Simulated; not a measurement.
# V(100) / 1 layer Au(100) / V(100): resistance against film thickness, part 2 of 2

How does the resistance across the layers grow with the film in V(100) / 1 layer Au(100) / V(100)?

unnamed code; plane-wave DFT, LDA, PAW files; ballistic transport by layer matching (Landauer), zero bias.

So far. Step 2 (With 1 layer): The lead's potential steps by 14 meV from period to period, small in itself. The program estimates the junction's conductance to 3.3 % from the k-mesh, 0 % from the leads' distance from neutral and 8.9 % from their steps.

## Step 3: With 3 layers, k-mesh 12×12×2, film layers 3

The stack now holds 3 film layers; the k-mesh follows the cell, and the energies span -0.27 to 0.27 eV.

System of this step: V(100) / 3 layers Au(100) / V(100). The cell holds 13 atoms: 10 V and 3 Au. Cell: a = 3.026 Å, b = 3.026 Å, c = 20.796 Å, α = 85.8°, β = 85.8°, γ = 90.0°. It derives from V and Au. Regions: lead, 10 atoms (10 V); films, 3 atoms (3 Au). The structure is stacked along c, and the current runs across the ab planes.

Input file input.yaml:

```yaml
crystal:
  lattice:
    - [3.026, 0.0, 0.0]
    - [0.0, 3.026, 0.0]
    - [1.513, 1.513, 20.6857788557]
  atoms:
    - { symbol: V, position: [0.9817144908, 0.9817144908, 0.0365710184] }
    - { symbol: V, position: [0.4451434723, 0.4451434723, 0.1097130553] }
    - { symbol: V, position: [0.9085724539, 0.9085724539, 0.1828550922] }
    - { symbol: V, position: [0.3720014355, 0.3720014355, 0.2559971291] }
    - { symbol: V, position: [0.835430417, 0.835430417, 0.329139166] }
    - { symbol: Au, position: [0.2947632719, 0.2947632719, 0.4104734563] }
    - { symbol: Au, position: [0.75, 0.75, 0.5] }
    - { symbol: Au, position: [0.2052367281, 0.2052367281, 0.5895265437] }
    - { symbol: V, position: [0.664569583, 0.664569583, 0.670860834] }
    - { symbol: V, position: [0.1279985645, 0.1279985645, 0.7440028709] }
    - { symbol: V, position: [0.5914275461, 0.5914275461, 0.8171449078] }
    - { symbol: V, position: [0.0548565277, 0.0548565277, 0.8902869447] }
    - { symbol: V, position: [0.5182855092, 0.5182855092, 0.9634289816] }
kpoints:
  mp_grid: { grid: [12, 12, 2] }
hamiltonian:
  xc: lda
scf:
  occupations: { method: fermi_dirac, width: 0.1 }
output:
  transmission:
    leads: [[0, 1]]
    kmesh: [24, 24]
    e_range: [-0.27, 0.27]
    de: 0.036
  write_potential: true
  write_density: true
  volumetric_format: npy
```

On the command line:

```console
> dft run input.yaml --threads 4 --pin off --max-ram 8192MiB --backend cpu --events-out ev --progress --plain --runs-dir out
```

Numbers of over 12 decimals in the logs are rounded to 6 here.

Log:

```text
[...]
Crystal: 13 atoms, lattice volume = 189.413 Å³
Basis set: ecut = 420 eV, 3641 PW (Γ)
Bands: 113, of which v1, the nominal top of the filled ones, is band 94 counted from 1 (93 counted from 0)
Symmetry: 4 space group operations
k-points: 86 of 288
[...]
--- Transmission ---
  basis      : 81 plane waves across, 28 finite elements along
  points     : 157, standing for a mesh of 24 x 24
[...]
filled         : 7.3 meV over the level at which it is neutral
    channels       : 2.505208e0 a spin
[...]
slowest decay  : 0.0462 /Å at (-0.3750, 0.2500)
  junction   : crystal 0 to crystal 0, 0.70 to 19.87 Å
    transmission   : 5.766139e-1 a spin
[...]
resistance     : 1.6010e-3 Ω µm² beyond half of each lead's own
[key lines of the parts left out:]
SCF converged after 10 iterations
Free energy (F): -67199.186501 eV
Fermi energy:    17.133781 eV
```

Wall time 2.5 min (4 threads of Arm Neoverse V2, shared host); peak memory 1.6 GiB.

Numbers from this step:

```yaml
free_energy: -67199.1865 eV
energy_at_zero_smearing: -67198.8968 eV
fermi_energy: 17.13 eV
step_of_the_lead_s_potential: 11.3 meV
estimated_errors_of_the_lead_s_conductance: 0, 3.3, 0.8 % (band edges, k-mesh, distance from neutral)
lead_conductance_per_cell: 2.545 G₀
conductance_of_the_junction: 4.84e14 S/m²
junction_conductance_per_cell: 0.5722 G₀
estimated_errors_of_the_junction_s_conductance: 0.3, 0.8, 5.6, 10.3, 0.3 % (energy step, band edges, k-mesh, leads' steps, distance from neutral)
area_resistance_that_the_stack_adds_contact_term_taken_off_spin_by_spin: 1.601 fΩ m²
```

Per spin. The transmission, zone mean by energy, zero at the Fermi level:

| energy (eV) | transmission, zone mean |
| --- | --- |
| -0.270 | 0.464 |
| -0.234 | 0.490 |
| -0.198 | 0.503 |
| -0.162 | 0.536 |
| -0.126 | 0.567 |
| -0.090 | 0.597 |
| -0.054 | 0.602 |
| -0.018 | 0.566 |
| 0.018 | 0.577 |
| 0.054 | 0.558 |
| 0.090 | 0.578 |
| 0.126 | 0.534 |
| 0.162 | 0.509 |
| 0.198 | 0.484 |
| 0.234 | 0.488 |
| 0.270 | 0.457 |

The conductance of the junction is 4.8e14 S/m², 41 % under the 8.2e14 S/m² of the last finished run.

## Step 4: With 5 layers, k-mesh 12×12×1, film layers 5

The stack now holds 5 film layers; the k-mesh follows the cell, and the energies span -0.27 to 0.27 eV.

System of this step: V(100) / 5 layers Au(100) / V(100). The cell holds 15 atoms: 10 V and 5 Au. Cell: a = 3.026 Å, b = 3.026 Å, c = 24.483 Å, α = 86.5°, β = 86.5°, γ = 90.0°. It derives from V and Au. Regions: lead, 10 atoms (10 V); films, 5 atoms (5 Au). The structure is stacked along c, and the current runs across the ab planes.

Input file input.yaml:

```yaml
crystal:
  lattice:
    - [3.026, 0.0, 0.0]
    - [0.0, 3.026, 0.0]
    - [1.513, 1.513, 24.3896314262]
  atoms:
    - { symbol: V, position: [0.9844913606, 0.9844913606, 0.0310172789] }
    - { symbol: V, position: [0.4534740817, 0.4534740817, 0.0930518367] }
    - { symbol: V, position: [0.9224568028, 0.9224568028, 0.1550863945] }
    - { symbol: V, position: [0.3914395239, 0.3914395239, 0.2171209522] }
    - { symbol: V, position: [0.860422245, 0.860422245, 0.27915551] }
    - { symbol: Au, position: [0.3259308844, 0.3259308844, 0.3481382311] }
    - { symbol: Au, position: [0.7879654422, 0.7879654422, 0.4240691156] }
    - { symbol: Au, position: [0.25, 0.25, 0.5] }
    - { symbol: Au, position: [0.7120345578, 0.7120345578, 0.5759308844] }
    - { symbol: Au, position: [0.1740691156, 0.1740691156, 0.6518617689] }
    - { symbol: V, position: [0.639577755, 0.639577755, 0.72084449] }
    - { symbol: V, position: [0.1085604761, 0.1085604761, 0.7828790478] }
    - { symbol: V, position: [0.5775431972, 0.5775431972, 0.8449136055] }
    - { symbol: V, position: [0.0465259183, 0.0465259183, 0.9069481633] }
    - { symbol: V, position: [0.5155086394, 0.5155086394, 0.9689827211] }
kpoints:
  mp_grid: { grid: [12, 12, 1] }
hamiltonian:
  xc: lda
scf:
  occupations: { method: fermi_dirac, width: 0.1 }
output:
  transmission:
    leads: [[0, 1]]
    kmesh: [24, 24]
    e_range: [-0.27, 0.27]
    de: 0.036
  write_potential: true
  write_density: true
  volumetric_format: npy
```

Log:

```text
[...]
Crystal: 15 atoms, lattice volume = 223.328 Å³
Basis set: ecut = 420 eV, 4325 PW (Γ)
Bands: 135, of which v1, the nominal top of the filled ones, is band 113 counted from 1 (112 counted from 0)
Symmetry: 4 space group operations
k-points: 43 of 144
[...]
--- Transmission ---
  basis      : 81 plane waves across, 32 finite elements along
  points     : 157, standing for a mesh of 24 x 24
[...]
filled         : 6.8 meV over the level at which it is neutral
    channels       : 2.512153e0 a spin
[...]
slowest decay  : 0.0448 /Å at (0.3750, 0.2500)
  junction   : crystal 0 to crystal 0, 0.70 to 23.57 Å
    transmission   : 4.519950e-1 a spin
[...]
resistance     : 2.0964e-3 Ω µm² beyond half of each lead's own
[key lines of the parts left out:]
SCF converged after 11 iterations
Free energy (F): -92929.081005 eV
Fermi energy:    17.617033 eV
```

Run time: 2.9 min. Hardware: 4 threads; peak memory 1.4 GiB.

This step gave:

```yaml
free_energy: -92929.0810 eV
energy_at_zero_smearing: -92928.7923 eV
fermi_energy: 17.62 eV
step_of_the_lead_s_potential: 10.2 meV
estimated_errors_of_the_lead_s_conductance: 0, 3.3, 0.7 % (band edges, k-mesh, distance from neutral)
lead_conductance_per_cell: 2.546 G₀
conductance_of_the_junction: 3.91e14 S/m²
junction_conductance_per_cell: 0.4616 G₀
estimated_errors_of_the_junction_s_conductance: 0.5, 1.2, 7.9, 13.3, 0.7 % (energy step, band edges, k-mesh, leads' steps, distance from neutral)
area_resistance_that_the_stack_adds_contact_term_taken_off_spin_by_spin: 2.096 fΩ m²
```

Per spin. The transmission, zone mean by energy, zero at the Fermi level:

| energy (eV) | transmission, zone mean |
| --- | --- |
| -0.270 | 0.553 |
| -0.234 | 0.560 |
| -0.198 | 0.534 |
| -0.162 | 0.536 |
| -0.126 | 0.541 |
| -0.090 | 0.531 |
| -0.054 | 0.484 |
| -0.018 | 0.460 |
| 0.018 | 0.452 |
| 0.054 | 0.439 |
| 0.090 | 0.443 |
| 0.126 | 0.444 |
| 0.162 | 0.412 |
| 0.198 | 0.388 |
| 0.234 | 0.409 |
| 0.270 | 0.351 |

The conductance of the junction is 3.9e14 S/m², 19 % under the 4.8e14 S/m² of the last finished run.

## Step 5: With 7 layers, k-mesh 12×12×1, film layers 7

The stack now holds 7 film layers; the k-mesh follows the cell, and the energies span -0.27 to 0.27 eV.

System of this step: V(100) / 7 layers Au(100) / V(100). The cell holds 17 atoms: 10 V and 7 Au. Cell: a = 3.026 Å, b = 3.026 Å, c = 28.175 Å, α = 86.9°, β = 86.9°, γ = 90.0°. It derives from V and Au. Regions: lead, 10 atoms (10 V); films, 7 atoms (7 Au). The structure is stacked along c, and the current runs across the ab planes.

Input file input.yaml:

```yaml
crystal:
  lattice:
    - [3.026, 0.0, 0.0]
    - [0.0, 3.026, 0.0]
    - [1.513, 1.513, 28.0934839967]
  atoms:
    - { symbol: V, position: [0.9865360238, 0.9865360238, 0.0269279524] }
    - { symbol: V, position: [0.4596080714, 0.4596080714, 0.0807838572] }
    - { symbol: V, position: [0.932680119, 0.932680119, 0.134639762] }
    - { symbol: V, position: [0.4057521666, 0.4057521666, 0.1884956668] }
    - { symbol: V, position: [0.8788242142, 0.8788242142, 0.2423515717] }
    - { symbol: Au, position: [0.348880204, 0.348880204, 0.3022395921] }
    - { symbol: Au, position: [0.815920136, 0.815920136, 0.368159728] }
    - { symbol: Au, position: [0.282960068, 0.282960068, 0.434079864] }
    - { symbol: Au, position: [0.75, 0.75, 0.5] }
    - { symbol: Au, position: [0.217039932, 0.217039932, 0.565920136] }
    - { symbol: Au, position: [0.684079864, 0.684079864, 0.631840272] }
    - { symbol: Au, position: [0.151119796, 0.151119796, 0.6977604079] }
    - { symbol: V, position: [0.6211757858, 0.6211757858, 0.7576484283] }
    - { symbol: V, position: [0.0942478334, 0.0942478334, 0.8115043332] }
    - { symbol: V, position: [0.567319881, 0.567319881, 0.865360238] }
    - { symbol: V, position: [0.0403919286, 0.0403919286, 0.9192161428] }
    - { symbol: V, position: [0.5134639762, 0.5134639762, 0.9730720476] }
kpoints:
  mp_grid: { grid: [12, 12, 1] }
hamiltonian:
  xc: lda
scf:
  occupations: { method: fermi_dirac, width: 0.1 }
output:
  transmission:
    leads: [[0, 1]]
    kmesh: [24, 24]
    e_range: [-0.27, 0.27]
    de: 0.036
  write_potential: true
  write_density: true
  volumetric_format: npy
```

Log:

```text
[...]
Crystal: 17 atoms, lattice volume = 257.243 Å³
Basis set: ecut = 420 eV, 4945 PW (Γ)
Bands: 158, of which v1, the nominal top of the filled ones, is band 132 counted from 1 (131 counted from 0)
Symmetry: 4 space group operations
k-points: 43 of 144
[...]
--- Transmission ---
  basis      : 81 plane waves across, 40 finite elements along
  points     : 157, standing for a mesh of 24 x 24
[...]
filled         : 7.2 meV over the level at which it is neutral
    channels       : 2.505208e0 a spin
[...]
slowest decay  : 0.0459 /Å at (0.3750, 0.2500)
  junction   : crystal 0 to crystal 0, 0.70 to 27.28 Å
    transmission   : 4.385288e-1 a spin
[...]
resistance     : 2.2495e-3 Ω µm² beyond half of each lead's own
[key lines of the parts left out:]
SCF converged after 11 iterations
Free energy (F): -118658.978298 eV
Fermi energy:    17.988802 eV
```

It took 3.6 min on 4 threads; peak memory 1.9 GiB.

Numbers from this step:

```
free energy                                                                : -118658.9783 eV
energy at zero smearing                                                    : -118658.6830 eV
Fermi energy                                                               : 17.99 eV
lead conductance per cell                                                  : 2.545 G₀
conductance of the junction                                                : 3.68e14 S/m²
junction conductance per cell                                              : 0.4355 G₀
estimated errors of the junction's conductance                             : 0.2, 1.1, 11.7, 9.2, 0.4 % (energy step, band edges, k-mesh, leads' steps, distance from neutral)
area resistance that the stack adds (contact term taken off, spin by spin) : 2.250 fΩ m²
```

Per spin. Transmission, zone mean against energy, zero at the Fermi level:

| energy (eV) | transmission, zone mean |
| --- | --- |
| -0.270 | 0.504 |
| -0.234 | 0.509 |
| -0.198 | 0.504 |
| -0.162 | 0.490 |
| -0.126 | 0.475 |
| -0.090 | 0.462 |
| -0.054 | 0.447 |
| -0.018 | 0.432 |
| 0.018 | 0.439 |
| 0.054 | 0.429 |
| 0.090 | 0.404 |
| 0.126 | 0.392 |
| 0.162 | 0.405 |
| 0.198 | 0.378 |
| 0.234 | 0.390 |
| 0.270 | 0.350 |

The conductance of the junction is 3.7e14 S/m², 5.7 % under the 3.9e14 S/m² of the last finished run, within the error estimates, leads' steps apart, of 7.9 and 12 %.

## Step 6: With 9 layers, k-mesh 12×12×1, film layers 9

The stack now holds 9 film layers; the k-mesh follows the cell, and the energies span -0.27 to 0.27 eV.

System of this step: V(100) / 9 layers Au(100) / V(100). The cell holds 19 atoms: 10 V and 9 Au. Its edges and angles: a = 3.026 Å, b = 3.026 Å, c = 31.869 Å, α = 87.3°, β = 87.3°, γ = 90.0°. It derives from V and Au. Regions: lead, 10 atoms (10 V); films, 9 atoms (9 Au). The structure is stacked along c, and the current runs across the ab planes.

Input file input.yaml:

```yaml
crystal:
  lattice:
    - [3.026, 0.0, 0.0]
    - [0.0, 3.026, 0.0]
    - [1.513, 1.513, 31.7973365672]
  atoms:
    - { symbol: V, position: [0.9881043496, 0.9881043496, 0.0237913008] }
    - { symbol: V, position: [0.4643130487, 0.4643130487, 0.0713739025] }
    - { symbol: V, position: [0.9405217479, 0.9405217479, 0.1189565042] }
    - { symbol: V, position: [0.4167304471, 0.4167304471, 0.1665391058] }
    - { symbol: V, position: [0.8929391462, 0.8929391462, 0.2141217075] }
    - { symbol: Au, position: [0.3664831074, 0.3664831074, 0.2670337852] }
    - { symbol: Au, position: [0.8373623306, 0.8373623306, 0.3252753389] }
    - { symbol: Au, position: [0.3082415537, 0.3082415537, 0.3835168926] }
    - { symbol: Au, position: [0.7791207769, 0.7791207769, 0.4417584463] }
    - { symbol: Au, position: [0.25, 0.25, 0.5] }
    - { symbol: Au, position: [0.7208792231, 0.7208792231, 0.5582415537] }
    - { symbol: Au, position: [0.1917584463, 0.1917584463, 0.6164831074] }
    - { symbol: Au, position: [0.6626376694, 0.6626376694, 0.6747246611] }
    - { symbol: Au, position: [0.1335168926, 0.1335168926, 0.7329662148] }
    - { symbol: V, position: [0.6070608538, 0.6070608538, 0.7858782925] }
    - { symbol: V, position: [0.0832695529, 0.0832695529, 0.8334608942] }
    - { symbol: V, position: [0.5594782521, 0.5594782521, 0.8810434958] }
    - { symbol: V, position: [0.0356869513, 0.0356869513, 0.9286260975] }
    - { symbol: V, position: [0.5118956504, 0.5118956504, 0.9762086992] }
kpoints:
  mp_grid: { grid: [12, 12, 1] }
hamiltonian:
  xc: lda
scf:
  occupations: { method: fermi_dirac, width: 0.1 }
output:
  transmission:
    leads: [[0, 1]]
    kmesh: [24, 24]
    e_range: [-0.27, 0.27]
    de: 0.036
  write_potential: true
  write_density: true
  volumetric_format: npy
```

Log:

```text
[...]
Crystal: 19 atoms, lattice volume = 291.158 Å³
Basis set: ecut = 420 eV, 5615 PW (Γ)
Bands: 181, of which v1, the nominal top of the filled ones, is band 151 counted from 1 (150 counted from 0)
Symmetry: 4 space group operations
k-points: 43 of 144
[...]
--- Transmission ---
  basis      : 81 plane waves across, 46 finite elements along
  points     : 157, standing for a mesh of 24 x 24
[...]
filled         : 6.6 meV over the level at which it is neutral
    channels       : 2.512153e0 a spin
[...]
slowest decay  : 0.0448 /Å at (0.3750, 0.2500)
  junction   : crystal 0 to crystal 0, 0.70 to 30.98 Å
    transmission   : 4.449596e-1 a spin
[...]
resistance     : 2.1920e-3 Ω µm² beyond half of each lead's own
[key lines of the parts left out:]
SCF converged after 12 iterations
Free energy (F): -144388.863926 eV
Fermi energy:    18.268989 eV
```

It took 3.9 min on 4 threads; peak memory 2.3 GiB.

Numbers from this step:

```yaml
free_energy: -144388.8639 eV
energy_at_zero_smearing: -144388.5568 eV
fermi_energy: 18.27 eV
step_of_the_lead_s_potential: 10.1 meV
ballistic_conductance_of_the_lead: 2.16e15 S/m²
lead_conductance_per_cell: 2.547 G₀
conductance_of_the_junction: 3.76e14 S/m²
junction_conductance_per_cell: 0.4449 G₀
estimated_errors_of_the_junction_s_conductance: 0, 1.3, 12.1, 9.2, 0.3 % (energy step, band edges, k-mesh, leads' steps, distance from neutral)
area_resistance_that_the_stack_adds_contact_term_taken_off_spin_by_spin: 2.192 fΩ m²
```

Per spin. Transmission, zone mean against energy, zero at the Fermi level:

| energy (eV) | transmission, zone mean |
| --- | --- |
| -0.270 | 0.461 |
| -0.234 | 0.491 |
| -0.198 | 0.474 |
| -0.162 | 0.488 |
| -0.126 | 0.469 |
| -0.090 | 0.472 |
| -0.054 | 0.454 |
| -0.018 | 0.446 |
| 0.018 | 0.445 |
| 0.054 | 0.442 |
| 0.090 | 0.413 |
| 0.126 | 0.383 |
| 0.162 | 0.384 |
| 0.198 | 0.373 |
| 0.234 | 0.324 |
| 0.270 | 0.283 |

The conductance of the junction is 3.8e14 S/m², 2.2 % over the 3.7e14 S/m² of the last finished run, within the error estimates, leads' steps apart, of 12 and 12 %.

## Step 7: Cost and result by level

Times are for 4 threads of Arm Neoverse V2, shared host. Results by setting:

| no. | film layers | area resistance that the stack adds (contact term taken off, spin by spin) (fΩ m²) | conductance of the junction (S/m²) | time | memory (GiB) |
| --- | --- | --- | --- | --- | --- |
| 1 | 1 | 0.7520 | 8.22e14 | 4.8 min | 1.4 |
| 2 | 3 | 1.601 | 4.84e14 | 2.5 min | 1.6 |
| 3 | 5 | 2.096 | 3.91e14 | 2.9 min | 1.4 |
| 4 | 7 | 2.250 | 3.68e14 | 3.6 min | 1.9 |
| 5 | 9 | 2.192 | 3.76e14 | 3.9 min | 2.3 |

## Step 8: What came out

```json
{
 "area resistance, 1 layer": "0.752 fΩ m²",
 "area resistance, 3 layers": "1.60 fΩ m²",
 "area resistance, 5 layers": "2.10 fΩ m²",
 "area resistance, 7 layers": "2.25 fΩ m²",
 "area resistance, 9 layers": "2.19 fΩ m²"
}
```

The stack adds 0.75 fΩ m² with 1 layer and 2.2 fΩ m² with 9. From 3 to 9 layers it grows by 37 %; nothing scatters inside a perfect film, so this is no ohmic growth, and the error estimates, with the leads' steps, cover part of it. Atoms sit on ideal sites and aren't relaxed. Spin-orbit coupling is left out, which matters for Au. The program's error estimates for the conductances, leads' steps apart, run from 3.3 to 12 %. Au(100) is stretched by 4.9 % in plane to fit V(100). 1 further run is left out: refused by the program, or repeats without effect or without named leads.

[Logs are printed without paths, hosts, clocks, repeated set-up lines and the standing remarks that a program may print on its own settings, such as how far it seeks lower states.]

[Hosts, paths, dates, database ids (printed as entryN), source tags and the programs' standing remarks are cut or masked in the printed files.]
